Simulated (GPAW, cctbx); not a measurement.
# How far are the atoms of 4H SiC from free atoms?

Question: by how much does bonding change the X-ray structure factors of 4H SiC, how firmly does DFT give the change, and what does a routine refinement make of it?

The start was typed in with rough parameters and relaxed. All numbers below are calculated.

**1. Relax the structure**

The density hangs on the geometry, so cell and atoms are relaxed first, with the symmetry held. The cutoff is set higher than for the density because stress converges slowly with plane waves.

Settings: GPAW 26.7.0, PBE, 670 eV, 7×7×2 k-points (along the axes of the calculation cell), Fermi–Dirac width 0.05 eV, BFGS to 0.03 eV/Å.

```text
cell
1.0
     3.090000000    0.000000000    0.000000000
    -1.545000000    2.676018498    0.000000000
     0.000000000    0.000000000   10.120000000
Si C
4 4
Direct
0.000000000 0.000000000 0.000000000
0.000000000 0.000000000 0.500000000
0.333333333 0.666666667 0.250000000
0.666666667 0.333333333 0.750000000
0.000000000 0.000000000 0.187500000
0.000000000 0.000000000 0.687500000
0.333333333 0.666666667 0.437500000
0.666666667 0.333333333 0.937500000
```

```console
$ OMP_NUM_THREADS=1 mpirun -n 8 gpaw python run.py > gpaw.log
```

```text
BFGS:    0      -59.910632        0.137813
BFGS:    1      -59.911988        0.127919
BFGS:    2      -59.914614        0.091258
BFGS:    3      -59.915434        0.104220
BFGS:    4      -59.916977        0.067142
BFGS:    5      -59.917222        0.021531
cell  3.1004 3.1004 10.1505  90.00 90.00 120.00
volume 84.500 A^3, largest force 0.021 eV/A, largest stress 0.05 GPa
```

After 5 steps the volume has changed by +1.0 % and the energy by -0.007 eV; the largest stress left is 0.05 GPa. It took 23 s on 8 cores of Arm Neoverse V2 (shared host), peak memory 1.7 GiB.

Relaxed structure: P6_3mc (no. 186), a = 3.1004 Å, b = 3.1004 Å, c = 10.1505 Å, α = 90.00°, β = 90.00°, γ = 120.00°.

| atom | mult. | x | y | z |
| --- | --- | --- | --- | --- |
| Si1 | 2 | 0 | 0 | 0.9999 |
| Si2 | 2 | 1/3 | 2/3 | 0.2499 |
| C1 | 2 | 0 | 0 | 0.1872 |
| C2 | 2 | 1/3 | 2/3 | 0.4380 |

**2. Density and charge transfer**

X-rays see the whole electron density, so the PAW density is rebuilt with its core regions. Subtracting spherical free atoms from the same code cancels the cores and leaves the deformation density Δρ, the part due to bonding.

Settings: PBE, 550 eV, 7×7×2 k-points (along the axes of the calculation cell), Fermi–Dirac width 0.05 eV; primitive cell of 8 atoms.

```console
$ OMP_NUM_THREADS=1 mpirun -n 8 gpaw python run.py > gpaw.log
```

```text
|iter:   1|       0s |  -66.177311 | -0.13 |       |
|iter:   2|       0s |  -64.723491 | -1.97 | -0.57 |
|iter:   3|       0s |  -59.871877 | -0.48 | -0.61 |
...
|iter:   7|       2s |  -59.906203c| -5.08 | -3.00 |
|iter:   8|       2s |  -59.906203c| -6.53 | -3.62 |
|iter:   9|       2s |  -59.906204c| -7.56c| -4.22c|
```

```text
grid (36, 36, 112)  electrons 80.000  moved by bonding 2.617 e
deformation density beyond 0.5 A of the nuclei: max 0.293, min -0.163 e/A^3
atom        x       y       z   Voronoi charge  moment
Si1    0.0000  0.0000  0.9999      0.383       0.00
Si2    0.0000  0.0000  0.4999      0.383       0.00
Si3    0.3333  0.6667  0.2499      0.389       0.00
Si4    0.6667  0.3333  0.7499      0.389       0.00
C 5    0.0000  0.0000  0.1872     -0.387       0.00
C 6    0.0000  0.0000  0.6872     -0.387       0.00
C 7    0.3333  0.6667  0.4380     -0.385       0.00
C 8    0.6667  0.3333  0.9380     -0.385       0.00
mean inner potential of superposed free atoms 18.963 V
total magnetic moment 0.000 muB
```

Deformation density in a plane through the shortest contact of the Si atom at the origin, in 0.01 e/Å³ (clipped at ±99); x from -1.6 to 3.5 Å, y from 2.4 down to -2.4 Å:

```text
  4   6   2   5  10   5  -1  -4  -5  -5  -6  -6  -5  -2   1   2
 20  23   .   .   6   3  -1  -4  -4  -5  -5  -5  -4  -4  -3  -1
 22  24   .   .   .   3  -1  -4  -4  -4  -4  -5  -5  -5  -4  -3
  6  10  12  24  26  11  -1  -4  -4  -3  -2  -1  -2  -4  -5  -5
 -3   2   8  19  20   5  -6  -3   1   1   2   6   5   0  -4  -5
 -5  -5  -6  -4   0   .  -7   6  16   9   .   9   7   2  -3  -4
 -6  -8 -13 -13   .   .   .  17  29   .   .   .   1   0  -3  -4
 -5  -6  -9 -10  -7   .  -8   6  17  12   .  20  13   3  -3  -4
 -5  -5  -5  -6  -9 -13 -12  -4   3   8  18  28  19   2  -4  -3
 -5  -5  -4  -4  -6  -8  -8  -6  -3  -1   4   9   4  -8  -4   5
 -5  -5  -5  -5  -5  -5  -6  -6  -6  -9 -13   .   .   .   5  22
 -5  -5  -5  -4  -5  -5  -6  -6  -6  -9 -13   .   .   .   5  22
 -4  -4  -3  -1  -1  -3  -5  -5  -5  -6  -7  -8 -12 -15  -6   6
```

Atoms in or within 0.15 Å of the plane: Si (0.0, 0.0), Si (2.5, -1.8), C (-0.6, 1.8), C (1.9, 0.0) Å. Dots mark points within about 0.45 Å of a nucleus; large values next to them are atomic features.

C gains most (-0.39 e) and Si loses most (+0.39 e), in averages over each element's sites, as electronegativity suggests. Such charges fall far short of formal ones, since overlapping free atoms already put density on their neighbours. Along the shortest contact from the Si atom at the map's origin, Si–C at 1.90 Å, Δρ is +0.25 e/Å³ at the midpoint and highest, +0.29, 1.14 Å from Si (points within 0.5 Å of a nucleus left out): a bond charge, the mark of covalency, pulled towards C. At the midpoints of other shortest contacts it is -0.05 (C–C, 3.10 Å) and +0.03 (Si–Si, 3.10 Å) e/Å³. Point values carry grid noise of about 0.01 e/Å³. The run needed 9 iterations, 7.1 s.

**3. From the density to structure factors**

The Fourier components of Δρ, added to those of the free atoms, give the static X-ray structure factors; the Mott–Bethe relation turns them into the Fourier components V of the potential that fast electrons feel.

```text
static structure factors of the conventional cell: F in electrons, V (Mott-Bethe) in volts
   h  k  l      d  |F| table  |F| free   |F| DFT   change   |V| free  |V| DFT  change %
   0  0  2  5.0752     0.096     0.095     0.114    0.019     0.023    0.006    -75.1
   1  0  0  2.6850    13.698    13.721    14.226    0.505     2.455    2.258     -8.0
   1  0  1  2.5957    20.274    20.310    20.877    0.567     3.477    3.256     -6.4
   0  0  4  2.5376    41.581    41.657    42.462    0.804     6.836    6.501     -4.9
   1  0  2  2.3734    22.388    22.423    22.073   -0.351     2.969    3.017      1.6
   1  0  3  2.1032    10.949    10.949    10.665   -0.283     1.061    1.114      5.1
   1  0  4  1.8443     8.945     8.946     9.006    0.060     1.155    1.141     -1.3
   0  0  6  1.6918     0.164     0.165     0.186    0.021     0.033    0.030     -9.8
   1  0  5  1.6193    18.072    18.068    18.114    0.046     2.287    2.281     -0.3
   1  1  0  1.5502    41.277    41.261    41.214   -0.047     5.050    5.056      0.1
   1  1  2  1.4826     0.041     0.041     0.042    0.001     0.008    0.008        -
   1  0  6  1.4313    28.096    28.069    27.907   -0.162     3.133    3.151      0.6
   2  0  0  1.3425     9.535     9.525     9.207   -0.317     1.024    1.055      3.0
   2  0  1  1.3309    14.606    14.583    14.293   -0.290     1.474    1.505      2.0
```

The largest X-ray change is +0.80 e on 004, 1.9 % of |F|. For electrons V goes as (Z − F)/g², so a change of F counts against Z − F, which is small at low angle and wherever the atoms' terms cancel: |V| of 100 moves by -8.0 % (2.46 to 2.26 V) against +3.7 % in |F|. The last three rows still change by up to 0.32 e; the table stops while the angles are still low. The tabulated Hartree–Fock atoms differ from the free DFT atoms by up to 0.08 e, so the choice of reference atom matters too.

**4. Which functional?**

The same geometry is run with other functionals, to see whether the bonding signal is larger than the spread between approximations. Free atoms are LDA for LDA and PBE otherwise; meta-GGAs and hybrids keep PBE cores. Any other changed setting is in the row's label.

```
                 run  ΔF 004 (e)  ΔF 101 (e)  ΔF 100 (e)  q(C) (e)  moved (e)   time
                 PBE      +0.804      +0.567      +0.505    -0.386      2.617  7.1 s
                 LDA      +0.791      +0.559      +0.500    -0.382      2.590  6.8 s
                RPBE      +0.794      +0.563      +0.503    -0.394      2.634  7.1 s
              r2SCAN      +0.798      +0.571      +0.512    -0.420      2.773   12 s
          PBE 300 eV      +0.787      +0.553      +0.493    -0.375      2.569  4.6 s
          PBE 750 eV      +0.803      +0.566      +0.505    -0.386      2.615  8.7 s
           PBE 3×3×1      +0.814      +0.594      +0.535    -0.398      2.713  4.6 s
PBE 150 eV (unsound)      +0.611      +0.410      +0.358    -0.320      2.927  3.4 s
```

At the base's settings ΔF(004) spans +0.791 to +0.804 e, a spread of 2 % of the PBE value; over the three listed reflections the spread is at most 2 %, so sign and size hold across the functionals. The run marked unsound (cutoff far too low) misses ΔF(004) by 0.193 e. Times are from shared hosts.

**5. What a spherical-atom refinement makes of it**

Routine crystallography fits spherical atoms. To see the bias, intensities are simulated from tabulated atoms plus the DFT change ΔF, so that bonding alone can misfit (2564 reflections of the full sphere, merged to the counts below, to 0.5 Å, 0.5 % proportional noise plus counting noise, assumed isotropic U as listed, Δρ smeared by the mean U) and refined with cctbx over different ranges.

```csv
range,data,R1,GooF,U Si1 (true 0.006),U Si2 (true 0.006),U C1 (true 0.0074),U C2 (true 0.0074),largest shift (Å),"Δρ max, min (e/Å³)"
all data,327,0.0073,2.31,0.0060,0.0060,0.0076,0.0076,0.0004,"0.19, -0.14"
"low resolution, d > 0.84",87,0.0101,4.32,0.0059,0.0059,0.0079,0.0074,0.0003,"0.18, -0.10"
"high order, d < 0.75",219,0.0046,0.96,0.0060,0.0060,0.0075,0.0075,0.0006,"0.05, -0.05"
"occupancies free, d > 0.7",135,0.0088,3.32,0.0060,0.0059,0.0089,0.0090,0.0002,"0.19, -0.09"
```

With all data GooF is 2.31, so the misfit of spherical atoms stands above the noise; the top residual peak lies 0.89 Å from C and 1.03 Å from Si, between them. No U is off by more than 3 s.u. at low resolution. With Si1 held at 1 and the scale free, the other occupancies refine to Si2 0.998(0.004), C1 1.033(0.014) and C2 1.042(0.013), on sites that are all full: they absorb part of the misfit, and only ratios to the fixed site mean anything.

**6. Answer**

Bonding moves 2.62 e in the primitive cell of 4H SiC and changes the structure factors of the conventional cell in the table above by at most 0.80 e (004, 1.9 %), and among reflections above 2 % of the strongest by up to 3.7 % (100). The shortest bond, Si–C, has Δρ = +0.25 e/Å³ at its midpoint, a covalent bond charge. At the base's settings ΔF(004) spans +0.791 to +0.804 e, a spread of 2 % of the PBE value; over the three listed reflections the spread is at most 2 %, so sign and size hold across the functionals. With all data GooF is 2.31, so the misfit of spherical atoms stands above the noise. Limits: static density, frozen cores, no spin–orbit coupling.

[Outputs are excerpts: Python notices, other lines and further rows are left out; steps that failed or that the build refused (PBEsol, TPSS) are not shown.]

[Logs are printed without paths, hosts, clocks, repeated set-up lines and the standing remarks that a program may print on its own settings, such as how far it seeks lower states.]
